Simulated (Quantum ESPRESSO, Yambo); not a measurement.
# Quasiparticle gap of SrI2 (1T monolayer) in Yambo, part 3 of 3

Wanted: ground state, empty states, screening and self-energy for SrI2 (1T monolayer).

Quantum ESPRESSO 7.5 and Yambo 5.3.0; PBE and many-body steps on it, plane waves. Known limits of the many-body steps: not at the basis limit; no spin-orbit coupling.

So far. Step 3 (Bands along the symmetry lines): The gap is 4.355 eV, −0.016 eV from the run before at this level. Step 4 (Empty states on the mesh, 6×6×1 mesh, 110 bands): On this mesh the gap is 4.355 eV.

**6. Screening and self-energy, 6×6×1 mesh, 110 bands, screening to 68 eV**

G0W0 replaces the xc potential by the self-energy, built once from these orbitals. Only a window of levels is corrected, while the sums run over the empty bands that the input names.

This step: G0W0 on PBE, plane waves, norm-conserving pseudopotentials.

Contents of gw1.in:

```
HF_and_locXC
gw0
dyson
ppa
em1d
rim_cut
rim_w
RandQpts= 3000000
RandGvec= 100 RL
CUTGeo= "slab z"
RandGvecW= 9 RL
EXXRLvcs= 76 Ry
VXCRLvcs= 304 Ry
Chimod= "HARTREE"
% BndsRnXp
 1 | 110 |
%
NGsBlkXp= 5 Ry
% LongDrXp
 1 | 1 | 0 |
%
% GbndRnge
 1 | 110 |
%
DysSolver= "n"
ExtendOut
PPAPntXp= 27.21138 eV
% QPkrange
 1 | 1 | 29 | 32 |
 4 | 4 | 29 | 32 |
%
```

The run is started by

```bash
$ OMP_NUM_THREADS=1 mpirun -n 4 yambo -F gw1.in -J gw1 -C gw1 > gw1.log
```

What it wrote:

```text
 Yambo, version 5.3.0

 [02] CORE Variables Setup
 =========================

  [... cell, symmetries and grids as in the set-up ...]

  [02.05] Energies & Occupations
  ==============================

  [X] === General ===
  [X] Electronic Temperature                        :  0.000000  0.000000 [eV K]
  [X] Bosonic    Temperature                        :  0.000000  0.000000 [eV K]
  [X] Finite Temperature mode                       : no
  [X] El. density                                   :  0.17462E+24 [cm-3]
  [X] Fermi Level                                   : -2.550010 [eV]

  [X] === Gaps and Widths ===
  [X] Conduction Band Min                           :  4.354637 [eV]
  [X] Valence Band Max                              :  0.000000 [eV]
  [X] Filled Bands                                  :  30
  [X] Empty Bands                                   :   31  110
  [X] Direct Gap                                    :  4.536348 [eV]
  [X] Direct Gap localized at k                     :  1
  [X] Indirect Gap                                  :  4.354637 [eV]
  [X] Indirect Gap between kpts                     :   1   4
  [X] Last valence band width                       :  0.437953 [eV]
  [X] 1st conduction band width                     :  1.083391 [eV]

 [03] Transferred momenta grid and indexing
 ==========================================

 IBZ Q-points                                      :   7
 BZ  Q-points                                      :   36

 K/Q-points units:
 rlu = crystal or reduced units; cc = cartesian coordinates; iku = interal k-units

 Q [1]          [rlu]:  0.000000  0.000000  0.000000
 Q [2]          [rlu]: -0.17268E-16  0.16667       0.0000
 Q [3]          [rlu]: -0.34536E-16  0.33333       0.0000
 Q [4]          [rlu]:  0.51804E-16 -0.50000       0.0000
 Q [5]          [rlu]:  0.166667  0.166667  0.000000
 Q [6]          [rlu]:  0.166667  0.333333  0.000000
 Q [7]          [rlu]:  0.333333  0.333333  0.000000

 [04] Coloumb potential Random Integration (RIM)
 ===============================================

 Performing RIM of v_slab

  [04.01] RIM initialization
  ==========================

  * Diagonal components only detected *

  8 x (sBL volume)        :  0.023773 [a.u.]
  sBZ random points       :  3000000
  Points outside the sBZ  :  24000829
  RL volume               :  0.106979 [a.u.]
  Integrated volume       :  0.106975 [a.u.]

  [04.02] RIM integrals
  =====================

  Gamma point sphere radius             :  0.031101 [a.u.]
  Points outside the sphere             :  2398884
  [Int_sBZ(q=0) 1/q^2]*(Vol_sBZ)^(-1/3) =:  7.415962
                                 should be <:  7.795600

  Summary of Coulomb integrals for non-metallic bands |Q|[au] RIM/Bare

  Q [1] 0.100000E-4 0.951301 * Q [2] 0.132454 0.966683
  Q [5] 0.229417 1.014616 * Q [3] 0.264908 1.017343
  Q [6] 0.350441 1.015703 * Q [4] 0.397363 1.013611
  Q [7] 0.458835 1.010886
  Non-periodic chartesian directions : none
  Optical renormalization            :  32.12534 [au]
  Polarizability dimension           : length

 [05] Coloumb potential CutOffslab
 =================================

 Cut directionsZ
 Slab Cutoff:Z
 Symmetry test passed : yes

 [06] Dipoles
 ============

  [06.01] Setup: observables and procedures
  =========================================

  [WARNING] [x,Vnl] slows the Dipoles computation. To neglect it rename the ns.kb_pp file

 [07] Dynamic Dielectric Matrix (PPA)
 ====================================

 [WR./gw1//ndb.pp]---------------------------------------------------------------
  Brillouin Zone Q/K grids (IBZ/BZ)                :    7   36    7   36
  RL vectors                                       :  30051 [WF]
  Coulomb cutoff potential                         : slab z
  Electronic Temperature                           :  0.000000 [K]
  Bosonic    Temperature                           :  0.000000 [K]
  PPA    diel. fun.  energies                      : Perdew, Burke & Ernzerhof(X)+Perdew, Burke & Ernzerhof(C)
  wavefunctions                                    : Perdew, Burke & Ernzerhof(X)+Perdew, Burke & Ernzerhof(C)
  Global Gauge                                     : length
  X matrix size                                    :   473
  X band range                                     :    1  110
  X e/h energy range                               : -1.000000 -1.000000 [eV]
  X Time ordering                                  : R
  X Hxc Kernel                                     : HARTREE
  X Drude frequency                                :  0.000000  0.000000
  X poles                                          :  100.0000 [o/o]
  RL vectors in the sum                            :  30051
  [r,Vnl] included                                 : yes
  Field direction                                  :  0.707107E-5  0.707107E-5   0.00000
  BZ energy Double Grid                            : no
  BZ energy DbGd points                            : 0
  BZ Q point size factor                           : -1.000000
  X Optical Averaged directions                    : none

 [08] Local Exchange-Correlation + Non-Local Fock
 ================================================

 [VXC] Plane waves :  207593
 [EXS] Plane waves :  26045

 QP @ state[ 1 ] K range:  1  1
 QP @ state[ 1 ] b range:   29   32
 QP @ state[ 2 ] K range:   4   4
 QP @ state[ 2 ] b range:   29   32

 [xc] Functional : Perdew, Burke & Ernzerhof(X)+Perdew, Burke & Ernzerhof(C)
 [xc] LIBXC used to calculate xc functional
  PP Number of Atomic Species                      :  2
  NLCC RL compoments                               :  207593
  PP Number of Atomic Species                      :  2
  NLCC RL compoments                               :  207593

 [xc] E_xc :  -48.07872 [Ha]
      E_xc :  -96.15743 [Ry]

  Local XC kind (lXC) : Perdew, Burke & Ernzerhof(X)+Perdew, Burke & Ernzerhof(C)
  Non-Local XC kind (nlXC) : Hartree-Fock

  Corrections @ K [1] :  [eV]
 <29|nlXC|29> = -16.35224 -0.75419E-17 <29|lXC|29> = -13.34806 -0.18882E-15
 <30|nlXC|30> = -16.35224  0.90636E-17 <30|lXC|30> = -13.34805 -0.94408E-16
 <31|nlXC|31> = -3.759957  0.22075E-19 <31|lXC|31> = -7.320242 -0.18882E-15
 <32|nlXC|32> = -4.685412  0.35781E-18 <32|lXC|32> = -9.524307  0.18882E-15

  Corrections @ K [4] :  [eV]
 <29|nlXC|29> = -16.04531 -0.62839E-17 <29|lXC|29> = -12.82589 -0.67341E-32
 <30|nlXC|30> = -15.87500  0.41410E-17 <30|lXC|30> = -12.61979  0.14161E-15
 <31|nlXC|31> = -4.375064  0.75836E-18 <31|lXC|31> = -8.565375 -0.94408E-16
 <32|nlXC|32> = -4.174661 -0.63297E-18 <32|lXC|32> = -8.595545 -0.47204E-16

 [09] Dyson equation: Newton solver
 ==================================

  [09.01] RIM-W interpolation
  ===========================

  [WARNING] RIM-W works only for 2D semiconductors with slab cutoff
  Found compatible q grid: 2D
  q_min[ 1 ]:  0.16667      0.79374E-12   0.0000     [rlu]
   0.166667  0.083333  0.000000 [iku]
  q_min[ 2 ]:  0.17268E-16  0.16667       0.0000     [rlu]
  -0.39837E-11  0.16667       0.0000     [iku]
  G-vectors :   9
  G-vectors loaded:   61
  Number of interpolated frequencies:  2

  Evaluating coefficients q = 0
  Evaluating coefficients q = 0

  [09.02] RIM-W integrals
  =======================

  8 x (sBL volume)        :  0.023773 [a.u.]
  sBZ random points       :  3000000
  Points outside the sBZ  :  24000829
  RL volume               :  0.106979 [a.u.]
  Integrated volume       :  0.106975 [a.u.]

  [09.03] RIM integrals
  =====================

  Comparison between head Wc = W - v averages: < Wc > [au] RIM-W/RIM

   < -Wc [Q = 1] > 0.115074E-1 0.757575E-5 * < -Wc [Q = 2] > 0.003050 0.002962
   < -Wc [Q = 3] > 0.680426E-3 0.671831E-3 * < -Wc [Q = 4] > 0.253373E-3 0.251291E-3
   < -Wc [Q = 5] > 0.951320E-3 0.938134E-3 * < -Wc [Q = 6] > 0.348164E-3 0.345309E-3
   < -Wc [Q = 7] > 0.177917E-3 0.177145E-3

  Comparison between head Wc = W - v averages: < Wc > [au] RIM-W/RIM

   < -Wc [G = 1,G`=0] > 0.115074E-1 0.757575E-5 * < -Wc [G = 2,G`=0] >-0.892821E-3  0.00000
   < -Wc [G = 3,G`=0] >-0.892865E-3  0.00000 * < -Wc [G = 4,G`=0] >-0.476271E-5  0.00000
   < -Wc [G = 5,G`=0] >-0.475664E-5  0.00000 * < -Wc [G = 6,G`=0] > 0.690823E-4  0.00000
   < -Wc [G = 7,G`=0] > 0.690700E-4  0.00000 * < -Wc [G = 8,G`=0] >-0.108621E-4  0.00000
   < -Wc [G = 9,G`=0] >-0.108605E-4  0.00000

 [10] G0W0 (W PPA)
 =================

 [  GW  ] Bands range     :    1  110
 [GW/PPA] G damping       :  0.100000 [eV]

 QP @ state[ 1 ] K range:  1  1
 QP @ state[ 1 ] b range:   29   32
 QP @ state[ 2 ] K range:   4   4
 QP @ state[ 2 ] b range:   29   32

  Sc/G bands                                       :    1  110
  Sc/G damping                                     :  0.100000 ev
  Sc bands terminator                              : no
  Sx RL components                                 :  26045

  QP @ state[ 1 ] K range                          :  1  1
  QP @ state[ 1 ] b range                          :   29   32
  QP @ state[ 2 ] K range                          :   4   4
  QP @ state[ 2 ] b range                          :   29   32
  GF energies kind                                 : Perdew, Burke & Ernzerhof(X)+Perdew, Burke & Ernzerhof(C)
  GF WF`s kind                                     : Perdew, Burke & Ernzerhof(X)+Perdew, Burke & Ernzerhof(C)
  Xs energies kind                                 : Perdew, Burke & Ernzerhof(X)+Perdew, Burke & Ernzerhof(C)
  Xs WF`s kind                                     : Perdew, Burke & Ernzerhof(X)+Perdew, Burke & Ernzerhof(C)

 [14] Game Over & Game summary
```

This step gave:

```yaml
g0w0_gap_on_the_points_computed: 6.902 eV
starting_gap_on_the_mesh: 4.355 eV
k_of_the_valence_top: 0, 0, 0
k_of_the_conduction_bottom: 0, 0, 0
least_direct_g0w0_gap_on_the_computed_points: 6.902 eV
z_at_the_valence_top: 0.8307
z_at_the_conduction_bottom: 0.8692
```

The gap on the mesh goes from 4.35 eV to 6.90 eV, a correction of +2.55 eV.

Limits: finite bands, cutoff and mesh; no spin-orbit coupling. v1 is the top filled band, c1 the lowest empty one. The levels before and after the correction (eV, zero at the valence-band top of each column):

```
           conduction bottom  valence top
Kohn-Sham               4.35         0.00
     G0W0               6.90         0.00
```

```
             level  energy (eV)
Kohn-Sham  Γ v2-v1        0.000
Kohn-Sham     Γ c1        4.536
Kohn-Sham     Γ c2        5.175
     G0W0  Γ v2-v1        0.000
     G0W0     Γ c1        6.902
     G0W0     Γ c2        8.287
```

**7. Where the time went**

Times are wall times on the hardware named with each run. The host was busy with other work, so they are no guide to cost.

```
                          step     time  memory (GiB)
                  ground state     78 s           1.1
bands along the symmetry lines     45 s          0.83
      empty states on the mesh     90 s           1.5
```

**8. What came out**

```
PBE gap              : 4.35 eV, indirect
G0W0 gap on the mesh : 6.90 eV
GW settings          : 6×6×1 mesh, 110 bands, screening to 68 eV, Godby-Needs plasmon pole
known limits         : not at the basis limit; no spin-orbit coupling
```

G0W0 moves the gap on the mesh from 4.35 eV to 6.90 eV (+2.55 eV), with Z of 0.83 and 0.87 at the edges. Only 2 of the mesh's irreducible points were corrected, so a valley elsewhere could overtake. The dearest step here is «screening and self-energy». Bands and cutoff are finite, so the gap is not at the basis limit. The miss can reach some tenths of an eV and take either sign; the mesh is an error of its own. In the G0W0 run levels were corrected at 2 k points alone, so a gap called «on the mesh» is the least over those, and an edge elsewhere would be missed. The many-body steps are scalar-relativistic: spin-orbit coupling is not in them.

[Paths, hosts, dates, memory and timing lines, banners, echoed tables and standing remarks are left out of the program output.]

[Logs are printed without paths, hosts, clocks, repeated set-up lines and the standing remarks that a program may print on its own settings, such as how far it seeks lower states.]

[Runs of the session that timed out or met a known fault of the program may be left out.]

[Hosts, paths, dates, database ids (printed as entryN), source tags and the programs' standing remarks are cut or masked in the printed files.]
